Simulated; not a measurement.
Computed results, one entry a study.

```json
{"subject": "How Au(110) screens a field", "lattice_ang": [[4.08, 0.0, 0.0], [0.0, 2.885, 0.0], [0.0, 0.0, 25.2125]], "atoms": [["Au", 0.5, 0.5, 0.357], ["Au", 0.0, 0.0, 0.4142], ["Au", 0.5, 0.5, 0.4714], ["Au", 0.0, 0.0, 0.5286], ["Au", 0.5, 0.5, 0.5858], ["Au", 0.0, 0.0, 0.643]], "method": "plane-wave DFT, PBE, built-in PAW (and 2 further levels or steps)", "program": "unnamed code", "settings_of_one_run": "cutoff 420 eV, 12×18×1 k-mesh, Fermi-Dirac occupations, smearing width 0.1 eV, metal Au, face 110, 6 layers", "cost": "10 runs, 5.8 min in all on 4 threads of Intel Xeon Platinum 8488C (Sapphire Rapids), shared host (the runs of this entry)", "notes": "The program’s warnings: xc potential rough in thin density. The atoms are held at bulk positions with the tabulated experimental lattice constant.", "results": {"work_function": "4.97 eV", "image_plane_upper_face": "1.33 Å", "induced_electrons_on_the_upper_face_over_eps_0e": "-1.00", "equivalent_conductor_thickness_p_eps_0ae": "9.87 Å"}}
```

[Logs are printed without paths, hosts, clocks, repeated set-up lines and the standing remarks that a program may print on its own settings, such as how far it seeks lower states.]

[Hosts, paths, dates, database ids (printed as entryN), source tags and the programs' standing remarks are cut or masked in the printed files.]

[Maps of the electrostatic potential energy from the program leave out the sawtooth potential of an applied field or a dipole correction, so their vacuum need not be flat; planar profiles and work functions include it.]
